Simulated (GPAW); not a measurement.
# Magnetic state of MnGe31 (Ge64 Mn2 d4p00) from several starts

A self-consistent run ends on one state, which hangs on the start. Several orders of MnGe31 (Ge64 Mn2 d4p00) are started in GPAW and their energies compared.

Main program and level: GPAW 26.7.0; PBE with U = 4 eV on Mn d; plane waves with GPAW's PAW setups, scalar-relativistic.

## Step 1: The structure

The cell holds 64 atoms: 2 Mn and 62 Ge. Its edges and angles: a = 11.316 Å, b = 11.316 Å, c = 11.316 Å, α = 90.0°, β = 90.0°, γ = 90.0°. substitutional dopants on the host's lattice, its constants typed without a cited source, atoms not relaxed.

The cell is a made-up one and need not be a known phase.

## Step 2: Order 1, typed as ferro ++

Parallel moments need no larger cell; this start tests for a ferromagnetic state only. A Hubbard term is added for the open shell, at a value in common use.

The input, order1.py:

```python
import json
import numpy as np
from ase import Atoms
from ase.parallel import paropen, parprint
from gpaw import GPAW

atoms = Atoms(['Mn', 'Ge', 'Mn', 'Ge', 'Ge', 'Ge', 'Ge', 'Ge', 'Ge', 'Ge', 'Ge', 'Ge', 'Ge', 'Ge', 'Ge', 'Ge', 'Ge', 'Ge', 'Ge', 'Ge', 'Ge', 'Ge', 'Ge', 'Ge', 'Ge', 'Ge', 'Ge', 'Ge', 'Ge', 'Ge', 'Ge', 'Ge', 'Ge', 'Ge', 'Ge', 'Ge', 'Ge', 'Ge', 'Ge', 'Ge', 'Ge', 'Ge', 'Ge', 'Ge', 'Ge', 'Ge', 'Ge', 'Ge', 'Ge', 'Ge', 'Ge', 'Ge', 'Ge', 'Ge', 'Ge', 'Ge', 'Ge', 'Ge', 'Ge', 'Ge', 'Ge', 'Ge', 'Ge', 'Ge'],
    cell=[[11.316, 0.0, 0.0],
         [0.0, 11.316, 0.0],
         [0.0, 0.0, 11.316]],
    scaled_positions=[[0.0, 0.0, 0.0],
         [0.125, 0.125, 0.125],
         [0.0, 0.25, 0.25],
         [0.125, 0.375, 0.375],
         [0.25, 0.0, 0.25],
         [0.375, 0.125, 0.375],
         [0.25, 0.25, 0.0],
         [0.375, 0.375, 0.125],
         [0.0, 0.0, 0.5],
         [0.125, 0.125, 0.625],
         [0.0, 0.25, 0.75],
         [0.125, 0.375, 0.875],
         [0.25, 0.0, 0.75],
         [0.375, 0.125, 0.875],
         [0.25, 0.25, 0.5],
         [0.375, 0.375, 0.625],
         [0.0, 0.5, 0.0],
         [0.125, 0.625, 0.125],
         [0.0, 0.75, 0.25],
         [0.125, 0.875, 0.375],
         [0.25, 0.5, 0.25],
         [0.375, 0.625, 0.375],
         [0.25, 0.75, 0.0],
         [0.375, 0.875, 0.125],
         [0.0, 0.5, 0.5],
         [0.125, 0.625, 0.625],
         [0.0, 0.75, 0.75],
         [0.125, 0.875, 0.875],
         [0.25, 0.5, 0.75],
         [0.375, 0.625, 0.875],
         [0.25, 0.75, 0.5],
         [0.375, 0.875, 0.625],
         [0.5, 0.0, 0.0],
         [0.625, 0.125, 0.125],
         [0.5, 0.25, 0.25],
         [0.625, 0.375, 0.375],
         [0.75, 0.0, 0.25],
         [0.875, 0.125, 0.375],
         [0.75, 0.25, 0.0],
         [0.875, 0.375, 0.125],
         [0.5, 0.0, 0.5],
         [0.625, 0.125, 0.625],
         [0.5, 0.25, 0.75],
         [0.625, 0.375, 0.875],
         [0.75, 0.0, 0.75],
         [0.875, 0.125, 0.875],
         [0.75, 0.25, 0.5],
         [0.875, 0.375, 0.625],
         [0.5, 0.5, 0.0],
         [0.625, 0.625, 0.125],
         [0.5, 0.75, 0.25],
         [0.625, 0.875, 0.375],
         [0.75, 0.5, 0.25],
         [0.875, 0.625, 0.375],
         [0.75, 0.75, 0.0],
         [0.875, 0.875, 0.125],
         [0.5, 0.5, 0.5],
         [0.625, 0.625, 0.625],
         [0.5, 0.75, 0.75],
         [0.625, 0.875, 0.875],
         [0.75, 0.5, 0.75],
         [0.875, 0.625, 0.875],
         [0.75, 0.75, 0.5],
         [0.875, 0.875, 0.625]],
    pbc=True,
    magmoms=[4.5, 0.0, 4.5, 0.0, 0.0, 0.0, 0.0, 0.0, 0.0, 0.0, 0.0, 0.0, 0.0, 0.0, 0.0, 0.0, 0.0, 0.0, 0.0, 0.0, 0.0, 0.0, 0.0, 0.0, 0.0, 0.0, 0.0, 0.0, 0.0, 0.0, 0.0, 0.0, 0.0, 0.0, 0.0, 0.0, 0.0, 0.0, 0.0, 0.0, 0.0, 0.0, 0.0, 0.0, 0.0, 0.0, 0.0, 0.0, 0.0, 0.0, 0.0, 0.0, 0.0, 0.0, 0.0, 0.0, 0.0, 0.0, 0.0, 0.0, 0.0, 0.0, 0.0, 0.0])
atoms.calc = GPAW(mode={'name': 'pw', 'ecut': 450},
    xc='PBE',
    kpts={'size': (3, 3, 3), 'gamma': True},
    occupations={'name': 'fermi-dirac', 'width': 0.05},
    convergence={'density': 1e-05, 'energy': 1e-05},
    maxiter=200,
    mixer={'name': 'pulay', 'beta': 0.05, 'nmaxold': 6, 'weight': 50},
    setups={'Mn': ':d,4.0'},
    symmetry={'tolerance': 1e-4},
    txt='order1.txt')
e = atoms.get_potential_energy(force_consistent=True)
res = {'free_energy': e, 'energy_sigma0': atoms.get_potential_energy(), 'fermi_energy': atoms.calc.get_fermi_level()}
res['moments'] = atoms.get_magnetic_moments().tolist()
res['total'] = atoms.get_magnetic_moment()
parprint('site moments (muB):', np.round(res['moments'], 3))
parprint(f"total moment: {res['total']:.3f} muB")
parprint(f'free energy: {e:.6f} eV')
atoms.calc.write('order1.gpw')
with paropen('results.json', 'w') as f:
    json.dump(res, f)
```

Started as:

```console
$ OMP_NUM_THREADS=1 mpirun -n 8 gpaw python order1.py > order1.log
```

Numbers of over 12 decimals in the logs are rounded to 6 here.

The program printed:

```text
site moments (muB): [ 4.151e+00 -1.190e-01  4.151e+00 -5.400e-02  4.000e-03 -3.000e-03
  4.000e-03 -3.000e-03 -2.000e-03  0.000e+00 -2.000e-03  0.000e+00
 -1.000e-03 -3.000e-03 -1.000e-03 -3.000e-03 -2.000e-03  0.000e+00
 -2.000e-03  0.000e+00 -1.000e-03 -3.000e-03 -1.000e-03 -3.000e-03
 -8.000e-03 -6.000e-03 -8.000e-03 -5.400e-02 -0.000e+00 -3.000e-03
 -0.000e+00 -3.000e-03  0.000e+00  1.000e-03  0.000e+00 -2.000e-03
 -0.000e+00 -5.200e-02 -0.000e+00 -5.200e-02 -5.000e-03 -7.000e-03
 -5.000e-03 -6.000e-03 -2.000e-03 -5.200e-02 -2.000e-03 -4.000e-03
 -5.000e-03 -7.000e-03 -5.000e-03 -6.000e-03 -2.000e-03 -4.000e-03
 -2.000e-03 -5.200e-02  0.000e+00 -3.000e-03  0.000e+00 -2.000e-03
  0.000e+00 -4.000e-03  0.000e+00 -4.000e-03]
total moment: 7.515 muB
free energy: -292.123282 eV

--- order1.txt ---
Input parameters:
  mode=PW(ecut=450),
  convergence={'density': 1e-05, 'energy': 1e-05},
  kpts=MonkhorstPack(size=(3, 3, 3), gamma=True),
  maxiter=200,
  mixer=Pulay(name='pulay', nmaxold=6, beta=0.05, weight=50, sigma=0.015, g_ss=None),
  occupations=Occupations(name='fermi-dirac', width=0.05),
  setups={'Mn': ':d,4.0'},
  symmetry=Symmetry(tolerance=0.0001),
  xc=XC(name='PBE')

Diagonalizing LCAO Hamiltonian
Converting LCAO to pw mode
        .---------------------------.
       /|                           |
      / |                           |
     /  |  Ge            Ge         |
    /   |       Ge            Ge    |
   /  Ge|           Ge              |
  /    Ge         Ge Ge         Ge  |
 *      |  Ge            Ge         |
 |      |Ge Ge         Ge Ge        |
 | Ge   |    Ge  Ge        Ge       |
 |      |  Ge Ge         Ge Ge      |
 |   Ge Ge      Ge Ge Ge      Ge    |
 |    Ge| Ge        Ge  Ge          |
 |     Ge         Ge Ge         Ge  |
 Ge     .--Ge--Ge--------Ge---------.
 |     / Ge Ge         Ge Ge       /
 | Mn /      Ge  Ge        Ge     /
 |   Ge Ge    Ge   Ge Ge    Ge   /
 |  /Ge            Ge           /
 | /      Ge            Ge     /
 |/                           /
 Mn------------Ge------------*

Atoms  # Å, Bohr magnetons
|    | symbol |        x |        y |        z |    initial magnetic moments |
|----|--------|----------|----------|----------|-----------------------------|
|  0 |     Mn | 0.000000 | 0.000000 | 0.000000 | ( 0.0000,  0.0000,  4.5000) |
|  1 |     Ge | 1.414500 | 1.414500 | 1.414500 | ( 0.0000,  0.0000,  0.0000) |
|  2 |     Mn | 0.000000 | 2.829000 | 2.829000 | ( 0.0000,  0.0000,  4.5000) |
|  3 |     Ge | 1.414500 | 4.243500 | 4.243500 | ( 0.0000,  0.0000,  0.0000) |
|  4 |     Ge | 2.829000 | 0.000000 | 2.829000 | ( 0.0000,  0.0000,  0.0000) |
|  5 |     Ge | 4.243500 | 1.414500 | 4.243500 | ( 0.0000,  0.0000,  0.0000) |
|  6 |     Ge | 2.829000 | 2.829000 | 0.000000 | ( 0.0000,  0.0000,  0.0000) |
|  7 |     Ge | 4.243500 | 4.243500 | 1.414500 | ( 0.0000,  0.0000,  0.0000) |
|  8 |     Ge | 0.000000 | 0.000000 | 5.658000 | ( 0.0000,  0.0000,  0.0000) |
|  9 |     Ge | 1.414500 | 1.414500 | 7.072500 | ( 0.0000,  0.0000,  0.0000) |
| 10 |     Ge | 0.000000 | 2.829000 | 8.487000 | ( 0.0000,  0.0000,  0.0000) |
| 11 |     Ge | 1.414500 | 4.243500 | 9.901500 | ( 0.0000,  0.0000,  0.0000) |
| 12 |     Ge | 2.829000 | 0.000000 | 8.487000 | ( 0.0000,  0.0000,  0.0000) |
| 13 |     Ge | 4.243500 | 1.414500 | 9.901500 | ( 0.0000,  0.0000,  0.0000) |
| 14 |     Ge | 2.829000 | 2.829000 | 5.658000 | ( 0.0000,  0.0000,  0.0000) |
| 15 |     Ge | 4.243500 | 4.243500 | 7.072500 | ( 0.0000,  0.0000,  0.0000) |
| 16 |     Ge | 0.000000 | 5.658000 | 0.000000 | ( 0.0000,  0.0000,  0.0000) |
| 17 |     Ge | 1.414500 | 7.072500 | 1.414500 | ( 0.0000,  0.0000,  0.0000) |
[...]
| 54 |     Ge | 8.487000 | 8.487000 | 0.000000 | ( 0.0000,  0.0000,  0.0000) |
| 55 |     Ge | 9.901500 | 9.901500 | 1.414500 | ( 0.0000,  0.0000,  0.0000) |
| 56 |     Ge | 5.658000 | 5.658000 | 5.658000 | ( 0.0000,  0.0000,  0.0000) |
| 57 |     Ge | 7.072500 | 7.072500 | 7.072500 | ( 0.0000,  0.0000,  0.0000) |
| 58 |     Ge | 5.658000 | 8.487000 | 8.487000 | ( 0.0000,  0.0000,  0.0000) |
| 59 |     Ge | 7.072500 | 9.901500 | 9.901500 | ( 0.0000,  0.0000,  0.0000) |
| 60 |     Ge | 8.487000 | 5.658000 | 8.487000 | ( 0.0000,  0.0000,  0.0000) |
| 61 |     Ge | 9.901500 | 7.072500 | 9.901500 | ( 0.0000,  0.0000,  0.0000) |
| 62 |     Ge | 8.487000 | 8.487000 | 5.658000 | ( 0.0000,  0.0000,  0.0000) |
| 63 |     Ge | 9.901500 | 9.901500 | 7.072500 | ( 0.0000,  0.0000,  0.0000) |

Unit cell  # Å
| periodic |         x |         y |         z |   lengths |    angles |
|----------|-----------|-----------|-----------|-----------|-----------|
|      yes | 11.316000 |  0.000000 |  0.000000 | 11.316000 | 90.000000 |
|      yes |  0.000000 | 11.316000 |  0.000000 | 11.316000 | 90.000000 |
|      yes |  0.000000 |  0.000000 | 11.316000 | 11.316000 | 90.000000 |

Number of symmetries: 2

BZ-sampling:
  Number of BZ points: 27
  Number of IBZ points: 10

  Monkhorst-Pack size: [3, 3, 3]
  Monkhorst-Pack shift: [0, 0, 0]

K-points  # in reciprocal-cell coordinates
|   |                                coordinates |     weight |
|---|--------------------------------------------|------------|
| 0 | (  0.00000000,   0.00000000,   0.00000000) | 0.03703704 |
| 1 | (  0.00000000,   0.33333333,  -0.33333333) | 0.07407407 |
| 2 | (  0.00000000,   0.33333333,   0.00000000) | 0.14814815 |
| 3 | (  0.00000000,   0.33333333,   0.33333333) | 0.07407407 |
| 4 | (  0.33333333,  -0.33333333,  -0.33333333) | 0.07407407 |
| 5 | (  0.33333333,   0.00000000,  -0.33333333) | 0.14814815 |
| 6 | (  0.33333333,   0.00000000,   0.00000000) | 0.07407407 |
| 7 | (  0.33333333,   0.33333333,  -0.33333333) | 0.14814815 |
| 8 | (  0.33333333,   0.33333333,   0.00000000) | 0.14814815 |
| 9 | (  0.33333333,   0.33333333,   0.33333333) | 0.07407407 |

Plane wave coefficients: 31439
Cutoff: 450.000000 eV

Spin-components: 2 (collinear spins)
Bands:           177
Projectors:      322
Spin-degeneracy: 1
Datatype:        complex128

Parallelization:
  kpt:    4
  domain: 2
  band:   1

Density:
  Valence electrons: 278.0
  Components: 2
  Grid points: [56 56 56]
  Charge: 0.0  # |e|

Potential:
  Grid points: [56 56 56]

species:
  Mn:
    name:    Manganese
    Z:       25.0
    valence: 15
    core:    10
    charge:  0.0  # [|e|]
    Hubbard: {U: 4.0,  # eV
              l: 2,
              scale: True}
    compensation charges:
      type: gauss
      rc: 0.38  # [Å]
      lmax: 2
    cutoffs:
      filter: 2.14  # [Å]
      core: 0.86  # [Å]
    projectors
    | kind |    occ | energy [eV] | rcut [Å] |
    |------|--------|-------------|----------|
    |   3s |  2.000 |     -85.859 |    1.275 |
    |   4s |  2.000 |      -5.106 |    1.275 |
    |   3p |  6.000 |     -54.597 |    1.281 |
    |   4p |  0.000 |      -1.371 |    1.281 |
    |   3d |  5.000 |      -6.771 |    1.138 |
    |    d |        |      20.441 |    1.138 |

    Using partial waves for Mn as LCAO basis

  Ge:
    name:    Germanium
    Z:       32.0
    valence: 4
    core:    28
    charge:  0.0  # [|e|]
    compensation charges:
      type: gauss
      rc: 0.32  # [Å]
      lmax: 2
    cutoffs:
      filter: 1.77  # [Å]
      core: 3.42  # [Å]
    projectors
    | kind |    occ | energy [eV] | rcut [Å] |
    |------|--------|-------------|----------|
    |   4s |  2.000 |     -11.726 |    1.005 |
    |   4p |  2.000 |      -3.896 |    1.005 |
    |    s |        |      15.485 |    1.005 |
    |    p |        |      23.315 |    1.005 |
    |    d |        |       0.000 |    1.005 |

    Using partial waves for Ge as LCAO basis

Reference energy: -3603081.723001  # eV

eigensolver:
  PPCG
  Converge bands: occupied
  niter=2

density mixing:
  Pulay-Mixer
  Linear mixing parameters: 0.05
  Old densities: 6
  Fourier metric: weight=50, sigma=0.015

occupation numbers:
  Fermi-Dirac:
    width: 0.0500  # eV

poisson solver:
  ecut: 3600.000000  # eV

xc functional:
  name: PBE with 2 nearest neighbor stencil

convergence criteria:
- Maximum integral of absolute [dens]ity change: 1e-05 electrons / valence electron
- Maximum [total energy] change in last 3 cyles: 1e-05 eV / valence electron
- Maximum integral of absolute [eigenst]ate change: 4e-08 eV^2 / valence electron
maximum number of iterations: 200

SCF iterations
|iter     |      energy | eigst |  dens |  magmom |
|---------|-------------|-------|-------|---------|
|iter:   1|       0s | -293.063697 | -0.05 |       |  +9.0195|
|iter:   2|      43s | -292.885192 | -1.46 | -0.93 |  +8.9724|
|iter:   3|      86s | -292.473046 | -2.00 | -0.95 |  +8.8372|
|iter:   4|     128s | -292.097436 | -1.76 | -1.02 |  +8.2741|
|iter:   5|     170s | -292.115311 | -2.63 | -1.47 |  +8.1251|
|iter:   6|     212s | -292.099668 | -2.27 | -1.70 |  +7.9391|
|iter:   7|     254s | -292.086421 | -3.46 | -2.08 |  +7.9415|
|iter:   8|     297s | -292.078675 | -3.19 | -2.09 |  +7.8299|
|iter:   9|     339s | -292.077723 | -4.60 | -2.35 |  +7.8218|
|iter:  10|     381s | -292.079426c| -3.94 | -2.37 |  +7.7041|
[... 11 iterations left out ...]
|iter:  22|     889s | -292.082225c| -7.33 | -4.05 |  +7.5296|
|iter:  23|     931s | -292.082257c| -7.46c| -4.12 |  +7.5250|
|iter:  24|     952s | -292.082277c| -7.51c| -4.23 |  +7.5217|
|iter:  25|     974s | -292.082290c| -7.52c| -4.29 |  +7.5194|
|iter:  26|    1011s | -292.082308c| -7.40c| -4.34 |  +7.5162|
|iter:  27|    1033s | -292.082312c| -8.08c| -4.45 |  +7.5156|
|iter:  28|    1054s | -292.082314c| -8.00c| -4.48 |  +7.5155|
|iter:  29|    1075s | -292.082316c| -8.10c| -4.69 |  +7.5154|
|iter:  30|    1097s | -292.082317c| -8.31c| -4.90 |  +7.5153|
|iter:  31|    1119s | -292.082318c| -8.61c| -5.00c|  +7.5151|

Converged in 31 steps
Energy contributions relative to reference atoms: (reference = -3603081.723001)

Energy contributions:
  Kinetic:         859.997228
  Coulomb:        -765.414468
  Zero:              0.475006
  External:          0.000000
  Xc:             -387.099120
  Entropy:          -0.081928
  Spinorbit:         0.000000
  ----------------------------
  Free energy:    -292.123282
  Extrapolated:   -292.082318

dipole moment: (-271.981221, -283.241162, -283.241162)  # |e|*Ang

Total magnetic moment: (0.000000, 0.000000, 7.515139)

Local magnetic moments
|        x |        y |         z |
|----------|----------|-----------|
| 0.000000 | 0.000000 |  4.150535 |  # Mn   0
| 0.000000 | 0.000000 | -0.119387 |  # Ge   1
| 0.000000 | 0.000000 |  4.150535 |  # Mn   2
| 0.000000 | 0.000000 | -0.053727 |  # Ge   3
| 0.000000 | 0.000000 |  0.003920 |  # Ge   4
| 0.000000 | 0.000000 | -0.003047 |  # Ge   5
| 0.000000 | 0.000000 |  0.003920 |  # Ge   6
| 0.000000 | 0.000000 | -0.003047 |  # Ge   7
| 0.000000 | 0.000000 | -0.001535 |  # Ge   8
| 0.000000 | 0.000000 |  0.000135 |  # Ge   9
| 0.000000 | 0.000000 | -0.001535 |  # Ge  10
| 0.000000 | 0.000000 |  0.000433 |  # Ge  11
| 0.000000 | 0.000000 | -0.001345 |  # Ge  12
| 0.000000 | 0.000000 | -0.003047 |  # Ge  13
| 0.000000 | 0.000000 | -0.001345 |  # Ge  14
| 0.000000 | 0.000000 | -0.003394 |  # Ge  15
[...]
| 0.000000 | 0.000000 | -0.001631 |  # Ge  54
| 0.000000 | 0.000000 | -0.051962 |  # Ge  55
| 0.000000 | 0.000000 |  0.000155 |  # Ge  56
| 0.000000 | 0.000000 | -0.002583 |  # Ge  57
| 0.000000 | 0.000000 |  0.000155 |  # Ge  58
| 0.000000 | 0.000000 | -0.002002 |  # Ge  59
| 0.000000 | 0.000000 |  0.000004 |  # Ge  60
| 0.000000 | 0.000000 | -0.003549 |  # Ge  61
| 0.000000 | 0.000000 |  0.000004 |  # Ge  62
| 0.000000 | 0.000000 | -0.003549 |  # Ge  63

Fermi level: 5.576
Eigenvalues  # (at kpt = [0.000, 0.000, 0.000])
| band index |      eig [eV] | occ [0-1] |      eig [eV] | occ [0-1] |
|------------|---------------|-----------|---------------|-----------|
|          0 |       -75.809 |     1.000 |       -71.175 |     1.000 |
|        ... |               |           |               |           |
|        129 |         4.421 |     1.000 |         4.827 |     1.000 |
|        130 |         4.425 |     1.000 |         5.015 |     1.000 |
|        131 |         4.447 |     1.000 |         5.015 |     1.000 |
|        132 |         4.454 |     1.000 |         5.122 |     1.000 |
|        133 |         4.487 |     1.000 |         5.788 |     0.014 |
|        134 |         4.502 |     1.000 |         5.791 |     0.014 |
|        135 |         4.561 |     1.000 |         5.856 |     0.004 |
|        136 |         4.577 |     1.000 |         6.043 |     0.000 |
|        137 |         5.012 |     1.000 |         6.120 |     0.000 |
|        138 |         5.116 |     1.000 |         6.214 |     0.000 |
|        139 |         5.168 |     1.000 |         6.319 |     0.000 |
|        140 |         5.429 |     0.950 |         6.396 |     0.000 |
|        141 |         5.641 |     0.216 |         6.482 |     0.000 |
|        142 |         5.734 |     0.041 |         6.665 |     0.000 |
|        143 |         6.041 |     0.000 |         6.699 |     0.000 |
|        144 |         6.170 |     0.000 |         6.703 |     0.000 |
|        ... |               |           |               |           |
|        176 |         8.617 |     0.000 |         8.972 |     0.000 |

No gap
No difference between direct/indirect transitions
```

Run time: 20 min. Hardware: 8 MPI ranks of Arm Neoverse V2, shared host; peak memory 6.4 GiB.

Spin moment in the augmentation sphere by element, in μB:

```csv
element,atoms,mean,spread (r.m.s.),least,largest
Mn,2,4.15,0.00,4.15,4.15
Ge,62,-0.01,0.02,-0.12,0.00
```

The atoms farthest from the mean of their element:

```csv
atom,"x, y, z (Å)",spin moment in the augmentation sphere (μB)
Ge2,"1.41, 1.41, 1.41",-0.12
Ge4,"1.41, 4.24, 4.24",-0.05
Ge28,"1.41, 9.90, 9.90",-0.05
Ge40,"9.90, 4.24, 1.41",-0.05
Ge56,"9.90, 9.90, 1.41",-0.05
Ge46,"9.90, 1.41, 9.90",-0.05
Ge38,"9.90, 1.41, 4.24",-0.05
Ge7,"2.83, 2.83, 0.00",0.00
```

This step gave:

| Property | Result |
| --- | --- |
| magnetization | 7.515 μB |
| final state | ferromagnetic |

After 31 cycles the largest moment stands at 4.15 μB.

[end of part 1 of 2]

[Logs and program files are shortened in this print: banners, set-up blocks, solver, clock and traceback lines can be left out without a mark of their own.]

[Logs are printed without paths, hosts, clocks, repeated set-up lines and the standing remarks that a program may print on its own settings, such as how far it seeks lower states.]

[Hosts, paths, dates, database ids (printed as entryN), source tags and the programs' standing remarks are cut or masked in the printed files.]

[Where a cell is said to come from a database of computed structures, the database is the Materials Project.]
